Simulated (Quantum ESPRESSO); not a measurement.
# AlGaAs2 ([001] superlattice of 1 + 1 monolayers, cell built by hand): band edges, effective masses and transport, part 3 of 7

Aim: where do the bands of AlGaAs2 ([001] superlattice of 1 + 1 monolayers, cell built by hand) have their extrema, how heavy are electrons and holes, and what Seebeck coefficient follows?

Quantum ESPRESSO 7.5; DFT PBEsol, scalar-relativistic, plane waves, GBRV ultrasoft pseudopotentials.

So far, gap on the ground-state mesh (eV): step 2 (a first look on a coarse mesh) 1.02; step 3 (relaxation) 1.01. The relaxed cell has a = 4.013, c = 5.654 Å (conventional setting).

The structure was built from a prototype and need not be the compound's stable phase.

## (4) Ground state

The self-consistent density of the unstrained cell, on which its band runs build.

Contents of scf.in:

```
 &control
    calculation='scf',
    prefix='x',
    outdir='./tmp',
    pseudo_dir='./pseudo',
    tprnfor=.true.,
    tstress=.true.,
 /
 &system
    ibrav=0,
    nat=4,
    ntyp=3,
    ecutwfc=45.0,
    ecutrho=270.0,
    occupations='fixed',
    nbnd=18,
 /
 &electrons
    conv_thr=1.0d-12,
    mixing_beta=0.7,
    electron_maxstep=100,
 /
ATOMIC_SPECIES
 Ga     69.7230  Ga.upf
 As     74.9216  As.upf
 Al     26.9815  Al.upf
CELL_PARAMETERS angstrom
     4.013382816    0.000000000    0.000000000
     0.000000000    4.013382816    0.000000000
     0.000000000    0.000000000    5.654219999
ATOMIC_POSITIONS crystal
 Ga     0.000000000   0.000000000   0.000000000
 As     0.000000000   0.500000000   0.250420608
 Al     0.500000000   0.500000000   0.500000000
 As     0.500000000   0.000000000   0.749579392
K_POINTS automatic
 6 6 4 0 0 0
```

Launch:

```
$ OMP_NUM_THREADS=1 mpirun -n 4 pw.x -nk 4 -in scf.in > scf.out
```

What it wrote:

```text
[banner, memory and clock lines left out]
Program PWSCF v.7.5

     Message from routine setup:
     using ibrav=0 with symmetry is DISCOURAGED, use correct ibrav instead

     G-vector sticks info

     bravais-lattice index     =            0
     lattice parameter (alat)  =       7.5842  a.u.
     unit-cell volume          =     614.5971 (a.u.)^3
     number of atoms/cell      =            4
     number of atomic types    =            3
     number of electrons       =        32.00
     number of Kohn-Sham states=           18
     kinetic-energy cutoff     =      45.0000  Ry
     charge density cutoff     =     270.0000  Ry
     scf convergence threshold =      1.0E-12
     mixing beta               =       0.7000
     number of iterations used =            8  plain     mixing
     Exchange-correlation= SLA  PW   PSX  PSC
                           (   1   4  10   8   0   0   0)

     celldm(1)=   7.584194  celldm(2)=   0.000000  celldm(3)=   0.000000
     celldm(4)=   0.000000  celldm(5)=   0.000000  celldm(6)=   0.000000

     crystal axes: (cart. coord. in units of alat)
               a(1) = (   1.000000   0.000000   0.000000 )
               a(2) = (   0.000000   1.000000   0.000000 )
               a(3) = (   0.000000   0.000000   1.408841 )

     reciprocal axes: (cart. coord. in units 2 pi/alat)
               b(1) = (  1.000000  0.000000  0.000000 )
               b(2) = (  0.000000  1.000000  0.000000 )
               b(3) = (  0.000000  0.000000  0.709803 )

     PseudoPot. # 1 for Ga read from file:
     ./pseudo/Ga.upf
     Pseudo is Ultrasoft + core correction, Zval = 19.0
     Using radial grid of  871 points,  6 beta functions with:
                l(1) =   0
                l(2) =   0
                l(3) =   1
                l(4) =   1
                l(5) =   2
                l(6) =   2
     Q(r) pseudized with  8 coefficients,  rinner =    1.250   1.250   1.250
                                                       1.250   1.250

     PseudoPot. # 2 for As read from file:
     ./pseudo/As.upf
     Pseudo is Ultrasoft + core correction, Zval =  5.0
     Using radial grid of  875 points,  6 beta functions with:
                l(1) =   0
                l(2) =   0
                l(3) =   1
                l(4) =   1
                l(5) =   2
                l(6) =   2
     Q(r) pseudized with  8 coefficients,  rinner =    1.300   1.300   1.300
                                                       1.300   1.300

     PseudoPot. # 3 for Al read from file:
     ./pseudo/Al.upf
     Pseudo is Ultrasoft + core correction, Zval =  3.0
     Using radial grid of  893 points,  3 beta functions with:
                l(1) =   0
                l(2) =   1
                l(3) =   2
     Q(r) pseudized with  8 coefficients,  rinner =    0.900   0.900   0.900
                                                       0.900   0.900

     atomic species   valence    mass     pseudopotential
     Ga               19.00    69.72300     Ga( 1.00)
     As                5.00    74.92160     As( 1.00)
     Al                3.00    26.98150     Al( 1.00)

      8 Sym. Ops. (no inversion) found

   Cartesian axes

     site n.     atom                  positions (alat units)
         1        Ga     tau(   1) = (   0.0000000   0.0000000   0.0000000  )
         2        As     tau(   2) = (   0.0000000   0.5000000   0.3528029  )
         3        Al     tau(   3) = (   0.5000000   0.5000000   0.7044207  )
         4        As     tau(   4) = (   0.5000000   0.0000000   1.0560385  )

     number of k points=    30
                       cart. coord. in units 2pi/alat
        k(    1) = (   0.0000000   0.0000000   0.0000000), wk =   0.0138889
        k(    2) = (   0.0000000   0.0000000   0.1774508), wk =   0.0277778
        k(    3) = (   0.0000000   0.0000000  -0.3549015), wk =   0.0138889
        k(    4) = (   0.0000000   0.1666667   0.0000000), wk =   0.0555556
        k(    5) = (   0.0000000   0.1666667   0.1774508), wk =   0.1111111
        k(    6) = (   0.0000000   0.1666667  -0.3549015), wk =   0.0555556
        k(    7) = (   0.0000000   0.3333333   0.0000000), wk =   0.0555556
        k(    8) = (   0.0000000   0.3333333   0.1774508), wk =   0.1111111
        k(    9) = (   0.0000000   0.3333333  -0.3549015), wk =   0.0555556
        k(   10) = (   0.0000000  -0.5000000   0.0000000), wk =   0.0277778
        k(   11) = (   0.0000000  -0.5000000   0.1774508), wk =   0.0555556
        k(   12) = (   0.0000000  -0.5000000  -0.3549015), wk =   0.0277778
        k(   13) = (   0.1666667   0.1666667   0.0000000), wk =   0.0555556
        k(   14) = (   0.1666667   0.1666667   0.1774508), wk =   0.1111111
        k(   15) = (   0.1666667   0.1666667  -0.3549015), wk =   0.0555556
        k(   16) = (   0.1666667   0.3333333   0.0000000), wk =   0.1111111
[...]
k(   23) = (   0.3333333   0.3333333   0.1774508), wk =   0.1111111
        k(   24) = (   0.3333333   0.3333333  -0.3549015), wk =   0.0555556
        k(   25) = (   0.3333333  -0.5000000   0.0000000), wk =   0.0555556
        k(   26) = (   0.3333333  -0.5000000   0.1774508), wk =   0.1111111
        k(   27) = (   0.3333333  -0.5000000  -0.3549015), wk =   0.0555556
        k(   28) = (  -0.5000000  -0.5000000   0.0000000), wk =   0.0138889
        k(   29) = (  -0.5000000  -0.5000000   0.1774508), wk =   0.0277778
        k(   30) = (  -0.5000000  -0.5000000  -0.3549015), wk =   0.0138889

     Dense  grid:    46019 G-vectors     FFT dimensions: (  40,  40,  60)

     Smooth grid:    25041 G-vectors     FFT dimensions: (  36,  36,  45)

     Initial potential from superposition of free atoms

     starting charge      30.9972, renormalised to      32.0000
     Starting wfcs are   24 randomized atomic wfcs

     per-process dynamical memory:    65.6 Mb

     Self-consistent Calculation

     iteration #  1     ecut=    45.00 Ry     beta= 0.70
     Davidson diagonalization with overlap
     ethr =  1.00E-02,  avg # of iterations =  2.5

     total energy              =    -500.26142505 Ry
     estimated scf accuracy    <       2.57633040 Ry

     iteration #  2     ecut=    45.00 Ry     beta= 0.70
     Davidson diagonalization with overlap
     ethr =  8.05E-03,  avg # of iterations =  2.9

     total energy              =    -501.30752647 Ry
     estimated scf accuracy    <       2.47387167 Ry

     iteration #  3     ecut=    45.00 Ry     beta= 0.70
     Davidson diagonalization with overlap
     ethr =  7.73E-03,  avg # of iterations =  2.0

     total energy              =    -501.71880727 Ry
     estimated scf accuracy    <       0.08394190 Ry

[...]
total energy              =    -501.72964464 Ry
     estimated scf accuracy    <       0.00011569 Ry

     iteration #  7     ecut=    45.00 Ry     beta= 0.70
     Davidson diagonalization with overlap
     ethr =  3.62E-07,  avg # of iterations =  2.1

     total energy              =    -501.72967344 Ry
     estimated scf accuracy    <       0.00000998 Ry

     iteration #  8     ecut=    45.00 Ry     beta= 0.70
     Davidson diagonalization with overlap
     ethr =  3.12E-08,  avg # of iterations =  4.1

     total energy              =    -501.72967708 Ry
     estimated scf accuracy    <       0.00000123 Ry

     iteration #  9     ecut=    45.00 Ry     beta= 0.70
     Davidson diagonalization with overlap
     ethr =  3.83E-09,  avg # of iterations =  4.3

     total energy              =    -501.72967752 Ry
     estimated scf accuracy    <       0.00000007 Ry

     iteration # 10     ecut=    45.00 Ry     beta= 0.70
     Davidson diagonalization with overlap
     ethr =  2.21E-10,  avg # of iterations =  5.0

     total energy              =    -501.72967758 Ry
     estimated scf accuracy    <          9.9E-09 Ry

     iteration # 11     ecut=    45.00 Ry     beta= 0.70
     Davidson diagonalization with overlap
     ethr =  3.10E-11,  avg # of iterations =  3.9

     total energy              =    -501.72967759 Ry
     estimated scf accuracy    <          1.0E-09 Ry

     iteration # 12     ecut=    45.00 Ry     beta= 0.70
     Davidson diagonalization with overlap
     ethr =  3.14E-12,  avg # of iterations =  3.8

     total energy              =    -501.72967759 Ry
     estimated scf accuracy    <          1.0E-11 Ry

     iteration # 13     ecut=    45.00 Ry     beta= 0.70
     Davidson diagonalization with overlap
     ethr =  1.00E-13,  avg # of iterations =  6.2

     total energy              =    -501.72967759 Ry
     estimated scf accuracy    <          4.9E-12 Ry

     iteration # 14     ecut=    45.00 Ry     beta= 0.70
     Davidson diagonalization with overlap
     ethr =  1.00E-13,  avg # of iterations =  1.4

     End of self-consistent calculation

          k = 0.0000 0.0000 0.0000 (  3107 PWs)   bands (ev):

   -88.0378 -88.0357 -88.0357  -8.6973  -8.6205  -8.6205  -8.5798  -8.5577
    -6.4008  -4.1570  -0.2263   3.4544   3.4544   5.8645   5.8942   5.8942
     6.8994   7.2896

          k = 0.0000 0.0000 0.1775 (  3123 PWs)   bands (ev):

   -88.0381 -88.0357 -88.0357  -8.6999  -8.6207  -8.6207  -8.5793  -8.5577
    -6.1831  -4.6636   0.5415   3.6897   3.6897   4.2456   5.3181   5.3181
     7.3379   8.2268

          k = 0.0000 0.0000-0.3549 (  3174 PWs)   bands (ev):

   -88.0386 -88.0359 -88.0359  -8.7023  -8.6210  -8.6210  -8.5787  -8.5577
    -5.6963  -5.3820   1.8367   2.6632   4.2693   4.2693   4.4718   4.4718
     7.8548   8.2561

          k = 0.0000 0.1667 0.0000 (  3122 PWs)   bands (ev):

   -88.0381 -88.0358 -88.0357  -8.6920  -8.6310  -8.6201  -8.5772  -8.5600
    -6.2031  -4.1517  -0.1315   2.6482   3.6341   4.1478   5.2938   5.8041
     7.5915   8.2681

          k = 0.0000 0.1667 0.1775 (  3127 PWs)   bands (ev):

   -88.0382 -88.0358 -88.0357  -8.6945  -8.6311  -8.6203  -8.5765  -8.5600
    -5.9952  -4.5872   0.3985   2.9504   3.1765   3.8561   5.3307   5.4835
     7.7717   8.2768

          k = 0.0000 0.1667-0.3549 (  3138 PWs)   bands (ev):

   -88.0382 -88.0358 -88.0358  -8.6969  -8.6312  -8.6205  -8.5759  -8.5600
    -5.5355  -5.2386   1.2634   1.9159   4.2239   4.2952   4.3968   4.5796
     8.3390   8.8094

          k = 0.0000 0.3333 0.0000 (  3126 PWs)   bands (ev):

   -88.0382 -88.0359 -88.0356  -8.6840  -8.6486  -8.6191  -8.5716  -8.5646
    -5.6555  -4.3183   0.0708   2.1236   2.2711   4.0042   4.1347   5.4546
     8.1779   8.9694

          k = 0.0000 0.3333 0.1775 (  3133 PWs)   bands (ev):

   -88.0382 -88.0360 -88.0356  -8.6862  -8.6486  -8.6193  -8.5709  -8.5646
    -5.4886  -4.5230  -0.0476   1.3755   3.0204   4.3050   4.9178   5.2447
     7.7267   8.5117

          k = 0.0000 0.3333-0.3549 (  3120 PWs)   bands (ev):

[...]
7.6134   8.4285

          k = 0.0000-0.5000 0.0000 (  3120 PWs)   bands (ev):

[...]
8.7480   9.0021

          k = 0.0000-0.5000 0.1775 (  3134 PWs)   bands (ev):

[...]
8.0659   8.6903

          k = 0.0000-0.5000-0.3549 (  3108 PWs)   bands (ev):

[...]
6.9066   7.8560

          k = 0.1667 0.1667 0.0000 (  3129 PWs)   bands (ev):

[...]
8.6814   9.1381

          k = 0.1667 0.1667 0.1775 (  3127 PWs)   bands (ev):

[...]
k = 0.1667 0.1667-0.3549 (  3132 PWs)   bands (ev):

[...]
k = 0.1667 0.3333 0.0000 (  3139 PWs)   bands (ev):

[...]
k = 0.1667 0.3333 0.1775 (  3130 PWs)   bands (ev):

[...]
k = 0.1667 0.3333-0.3549 (  3128 PWs)   bands (ev):

[...]
k = 0.1667-0.5000 0.0000 (  3136 PWs)   bands (ev):

[...]
k = 0.1667-0.5000 0.1775 (  3140 PWs)   bands (ev):

[...]
k = 0.1667-0.5000-0.3549 (  3120 PWs)   bands (ev):

[...]
k = 0.3333 0.3333 0.0000 (  3162 PWs)   bands (ev):

[...]
k = 0.3333 0.3333 0.1775 (  3135 PWs)   bands (ev):

[...]
8.0919   8.8064

          k = 0.3333 0.3333-0.3549 (  3136 PWs)   bands (ev):

[...]
8.8609   9.2477

          k = 0.3333-0.5000 0.0000 (  3160 PWs)   bands (ev):

[...]
7.7492   7.8878

          k = 0.3333-0.5000 0.1775 (  3142 PWs)   bands (ev):

[...]
7.8428   8.2135

          k = 0.3333-0.5000-0.3549 (  3136 PWs)   bands (ev):

   -88.0381 -88.0360 -88.0359  -8.6801  -8.6706  -8.6022  -8.5762  -8.5644
    -4.3670  -4.2888  -0.3764   0.5350   2.3880   2.5391   3.6321   3.6666
     9.4434   9.9225

          k =-0.5000-0.5000 0.0000 (  3176 PWs)   bands (ev):

   -88.0385 -88.0361 -88.0361  -8.6759  -8.6759  -8.5946  -8.5796  -8.5640
    -4.1679  -4.1679  -0.7370   0.2787   3.4695   3.4787   3.4787   3.4955
     7.2454   7.2454

          k =-0.5000-0.5000 0.1775 (  3152 PWs)   bands (ev):

   -88.0382 -88.0360 -88.0360  -8.6770  -8.6770  -8.5946  -8.5794  -8.5635
    -4.1455  -4.1455  -0.6324   0.4084   2.9069   3.0380   3.0954   3.0954
     8.3434   8.3434

          k =-0.5000-0.5000-0.3549 (  3128 PWs)   bands (ev):

   -88.0380 -88.0359 -88.0359  -8.6780  -8.6780  -8.5946  -8.5792  -8.5630
    -4.1227  -4.1227  -0.5108   0.5709   2.4471   2.6117   2.7954   2.7954
    10.3149  10.3149

     highest occupied, lowest unoccupied level (ev):     5.8942    6.8994

!    total energy              =    -501.72967759 Ry
     estimated scf accuracy    <          6.8E-14 Ry

     The total energy is the sum of the following terms:
     one-electron contribution =    -458.14195099 Ry
     hartree contribution      =     239.79937823 Ry
     xc contribution           =    -114.85214096 Ry
     ewald contribution        =    -168.53496386 Ry

     convergence has been achieved in  14 iterations

     Forces acting on atoms (cartesian axes, Ry/au):

     atom    1 type  1   force =     0.00000000    0.00000000    0.00000000
     atom    2 type  2   force =     0.00000000    0.00000000   -0.00004860
     atom    3 type  3   force =     0.00000000    0.00000000    0.00000000
     atom    4 type  2   force =     0.00000000    0.00000000    0.00004860

     Total force =     0.000069     Total SCF correction =     0.000000

     Computing stress (Cartesian axis) and pressure

          total   stress  (Ry/bohr**3)                   (kbar)     P=        0.04
   0.00000045   0.00000000   0.00000000            0.07        0.00        0.00
   0.00000000   0.00000045   0.00000000            0.00        0.07        0.00
   0.00000000   0.00000000  -0.00000001            0.00        0.00       -0.00

     XML data file, charge density, pseudopotentials, collected wavefunctions
```

Wall time 27 s (4 MPI ranks of Arm Neoverse N1, shared host); peak memory 0.11 GiB; 1.8 min of CPU time.

Numbers from this step:

```yaml
free_energy: -6826.3800 eV
energy_per_atom: -1706.5950 eV
pressure: 0.004667 GPa
```

At this level the gap is 1.01 eV on the k-mesh of the self-consistent run, which can miss the band edges.

(Continued in part 4 of 7.)

[Launcher and loader lines and one remark on files are left out of these logs.]

[Logs are printed without paths, hosts, clocks, repeated set-up lines and the standing remarks that a program may print on its own settings, such as how far it seeks lower states.]

[Hosts, paths, dates, database ids (printed as entryN), source tags and the programs' standing remarks are cut or masked in the printed files.]
